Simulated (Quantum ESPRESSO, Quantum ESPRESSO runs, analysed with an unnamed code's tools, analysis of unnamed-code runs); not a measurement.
# Vertical transition energies and Huang–Rhys factors of the negatively charged NV centre in diamond

The NV centre in diamond is a nitrogen atom beside a vacant carbon site. In its negative charge state it serves as a magnetic sensor and a quantum bit, and it is read out by its light. For such uses one needs to know which photon energies the centre absorbs and emits, how much energy goes into the lattice, and whether the excited centre returns by emitting light at all. A few energies along one line of atomic displacement give a first answer.

## Two parabolas and a vertical jump

Let the atoms move along the straight line between the relaxed structures of the lower and upper states. The coordinate $Q$ is weighted with the atomic masses, so that the kinetic energy is $\tfrac12\dot Q^2$. The first approximation lets this one line stand for all modes. The second takes both curves as harmonic:

$$E_l(Q)=\tfrac12\omega_l^2Q^2,\qquad E_u(Q)=E_0+\tfrac12\omega_u^2(Q-\Delta Q)^2 .$$

One point on each curve, besides its minimum, fixes the curvature. The relaxation energy of a state is its energy at the other state's minimum, counted from its own:

$$\lambda=\tfrac12\omega^2\Delta Q^2=S\hbar\omega ,$$

where the Huang–Rhys factor $S$ expresses this energy in vibrational quanta. The third approximation is that of Franck and Condon: the nuclei stand still during the transition. Hence

$$E_{\rm abs}=E_0+\lambda_u,\qquad E_{\rm em}=E_0-\lambda_l .$$

After absorption the system starts $\lambda_u$ above the upper minimum. If it can reach a crossing with the lower curve from there, it can return without light. For equal curvatures, setting $E_l=E_u$ gives the crossing at $Q_\times=\Delta Q/(2\Lambda)$, with $\Lambda=\lambda_u/E_{\rm abs}$. Its height above the upper minimum is $\lambda_u\,(1/(2\Lambda)-1)^2$, which is less than $\lambda_u$ when $\Lambda>1/4$. This is the Dexter–Klick–Russell rule.

## The numbers

The supercell has 128 sites, holding 126 carbon atoms, one nitrogen atom and the vacancy. The upper state is held by constrained occupations.

| quantity | symbol | value | unit | origin |
| --- | --- | --- | --- | --- |
| mass-weighted shift between the two minima | $\Delta Q$ | 0.4531 | u^½ Å | computed [1] |
| modal mass ΔQ²/ΔR² | $M$ | 12.3 | u | computed [1] |
| energy between the two minima (ΔSCF) | $E_0$ | 1.822 | eV | computed [1] |
| coordinate of a point on the lower curve | $Q_1$ | 0.2265 | u^½ Å | computed [1] |
| its energy over the lower minimum | $E_1$ | 0.03351 | eV | computed [1] |
| coordinate of a point on the upper curve | $Q_2$ | 0.2265 | u^½ Å | computed [1] |
| its energy over the upper minimum | $E_2$ | 0.03696 | eV | computed [1] |
| difference of the two one-electron levels in the ground state | $\Delta\epsilon$ | 1.911 | eV | computed [1] |

[1] Computed: Quantum ESPRESSO runs, analysed with the unnamed code's tools, plane-wave DFT, PBE, GBRV 1.5 PBE potentials; single points along the line between the two relaxed structures.

Constants: $\hbar$ = 1.0546×10⁻³⁴ J s; $e$ = 1.6022×10⁻¹⁹ C; $u$ = 1.6605×10⁻²⁷ kg.

The modal mass enters no step below, but it shows what moves. With masses of roughly 12 and 14 u for carbon and nitrogen, it assigns only about 15 % of the squared displacement to nitrogen.

**Curvatures.** The distance of the second point from the upper minimum is $\Delta Q-Q_2$:

$$\omega_l^2=\frac{2E_1}{Q_1^2}=\frac{2\times0.03351}{0.2265^2}=1.306\ \mathrm{eV/(u\,\mathring{A}^2)}$$

$$\omega_u^2=\frac{2E_2}{(\Delta Q-Q_2)^2}=\frac{2\times0.03696}{(0.4531-0.2265)^2}=1.440\ \mathrm{eV/(u\,\mathring{A}^2)}$$

**Mode energies.** The conversion factor is

$$\frac{\hbar^2}{\mathrm{u\,\mathring{A}^2}}=\frac{(1.0546\times10^{-34})^2}{1.6605\times10^{-27}\times10^{-20}\times1.6022\times10^{-19}}=0.004180\ \mathrm{eV},$$

and therefore

$$\hbar\omega_l=10^3\sqrt{1.306\times0.004180}=73.9\ \mathrm{meV}$$

$$\hbar\omega_u=10^3\sqrt{1.440\times0.004180}=77.6\ \mathrm{meV}$$

**Relaxation energies.**

$$\lambda_l=\tfrac12\times1.306\times0.4531^2=0.134\ \mathrm{eV}$$

$$\lambda_u=\tfrac12\times1.440\times0.4531^2=0.148\ \mathrm{eV}$$

**Huang–Rhys factors.** Emission ends on the lower curve, absorption on the upper:

$$S_l=\frac{134}{73.9}=1.81,\qquad S_u=\frac{148}{77.6}=1.91$$

**Vertical energies.**

$$E_{\rm abs}=1.822+0.148=1.970\ \mathrm{eV}$$

$$E_{\rm em}=1.822-0.134=1.688\ \mathrm{eV}$$

The difference of the one-electron levels, $\Delta\epsilon=1.911$ eV, lies 0.059 eV below the vertical absorption energy. It belongs to the ground state alone and leaves out the response of the other electrons to the excitation.

**Return without light.**

$$\Lambda=\frac{0.148}{1.970}=0.0751$$

This is well below 1/4, so the rule allows luminescence. To reach the limit at fixed $E_0$, $\lambda_u$ would have to be $E_0/3$, about 0.6 eV, or four times the value found.

The curvatures are not quite equal, however. Setting the two curves equal then gives

$$\tfrac12(\omega_u^2-\omega_l^2)Q^2-\omega_u^2\Delta Q\,Q+E_{\rm abs}=0 ,$$

which has a real solution only if $\Lambda\ge1-\omega_l^2/\omega_u^2$. Here $\omega_l^2/\omega_u^2=1.306/1.440\approx0.91$, so the right side is about 0.09. That is more than $\Lambda$, and these two parabolas never meet. A change of a few per cent in the curvatures could restore a crossing, but only many times $\Delta Q$ away, where neither parabola can be trusted. The safe conclusion is that no crossing lies near the region the centre explores after absorption.

## How harmonic are the curves?

Further single points were computed on the same line.

The computed points of the two curves, apart from those at the two minima (computed: Quantum ESPRESSO runs, analysed with the unnamed code's tools, plane-wave DFT, PBE, GBRV 1.5 PBE potentials; single points along the line between the two relaxed structures):

| Q (u^½ Å) | lower (eV) | upper (eV) |
| --- | --- | --- |
| −0.1812 | 0.02069 | 2.111 |
| 0.2265 | 0.03351 | 1.858 |
| 0.6343 | 0.2579 | 1.845 |

The references below come from separate runs at the same level of theory, with each state taken at the other's minimum. They test the parabolic shape and nothing else.

| quantity | estimate | reference | unit | estimate less reference |
| --- | --- | --- | --- | --- |
| relaxation energy of the lower state against its computed energy at the upper minimum | 0.134 | 0.132 (a) | eV | +0.0020 (+1.5 %) |
| relaxation energy of the upper state against its computed energy at the lower minimum | 0.148 | 0.148 (a) | eV | 0 (+0.0 %) |
| vertical emission against E₀ less the computed relaxation energy | 1.688 | 1.689 (a) | eV | −0.0010 |

(a) Full calculation, as in [1].

The upper relaxation energy agrees to the digits printed. The lower one is 0.002 eV too high. Since $\lambda_l=E_1(\Delta Q/Q_1)^2$ and $Q_1$ lies halfway to the upper minimum, any error in $E_1$ is multiplied by four, and half a meV there is enough to explain the miss.

The other points on the lower curve support this reading. At $Q=-0.1812$ the distance is about 0.8 of $Q_1$, so a parabola through the fixing point requires about 0.64 of its energy; the computed ratio is about 0.62. At $Q=0.6343$ the distance ratio is about 2.8, which requires an energy ratio of about 7.8; the computed one is about 7.7. The fixing point thus lies slightly high compared with points on both sides. A cubic term alone would give deviations of opposite sign. A relaxed structure lying slightly off the true minimum would act in the observed sense, but that is conjecture.

The emission energy is no further test, because $E_0$ is common to estimate and reference. Its smaller miss reflects rounding.

## What the result says of the centre

In this model the centre absorbs at 1.970 eV and emits at 1.688 eV. The difference, about 0.28 eV, goes into the lattice in each cycle, and the crossing rule allows the return by light.

The good fit shows that the excitation shifts the atoms around the vacancy within a stiff covalent network without taking them out of the harmonic range along this line. The upper state is about 10 % stiffer, more than the few per cent by which the points scatter about the lower parabola.

The photon energies are less certain than this fit suggests. Cell size alone can shift $E_0$ by tenths of an eV, and both vertical energies follow one for one. The real centre does luminesce in the red, but with a weak zero-phonon line and a strong phonon sideband that indicate a larger Huang–Rhys factor than $S_l$. Two causes can be argued with the right sign: the small cell cuts off long-range relaxation, and PBE spreads the defect states too widely, which weakens the forces on the neighbouring atoms. Both make $\Delta Q$ too small. At fixed curvature $S$ varies as $\Delta Q^2$, so a shift 20 % larger would raise it by over 40 %.

The excited state is also orbitally degenerate. In the full calculation the lifted electron is shared between the two levels of the degenerate pair, which leaves out the Jahn–Teller distortion. This too makes $\Delta Q$ too small. Nor does the crossing rule cover the known path without light through the centre's singlet states. That path reduces the luminescence, depending on the spin, but does not suppress it, and the optical readout of the spin relies on this dependence.

Measured cost of this study's runs, whether or not they are used above (cutoff 612.3 eV), all on 4 MPI ranks of Arm Neoverse V2, shared host:

| program | run | level | formula | atoms | charge | k-mesh | runs | wall time |
| --- | --- | --- | --- | --- | --- | --- | --- | --- |
| Quantum ESPRESSO's pw.x | cell relaxation | PBE | C | 2 | 0 | 10×10×10 | 1 | 2.6 s |
| Quantum ESPRESSO's pw.x and pp.x | relaxation of atoms and post-processing | PBE, spin-polarised | C126N | 127 | -1 | – | 1 | 11 min |
| Quantum ESPRESSO's pw.x | relaxation of atoms | PBE, spin-polarised | C126N | 127 | -1 | – | 1 | 9.1 min |
| Quantum ESPRESSO's pw.x | SCF | PBE, spin-polarised | C126N | 127 | -1 | – | 8 | 81 to 99 s each |

[This study's Quantum ESPRESSO runs used version 7.5.]
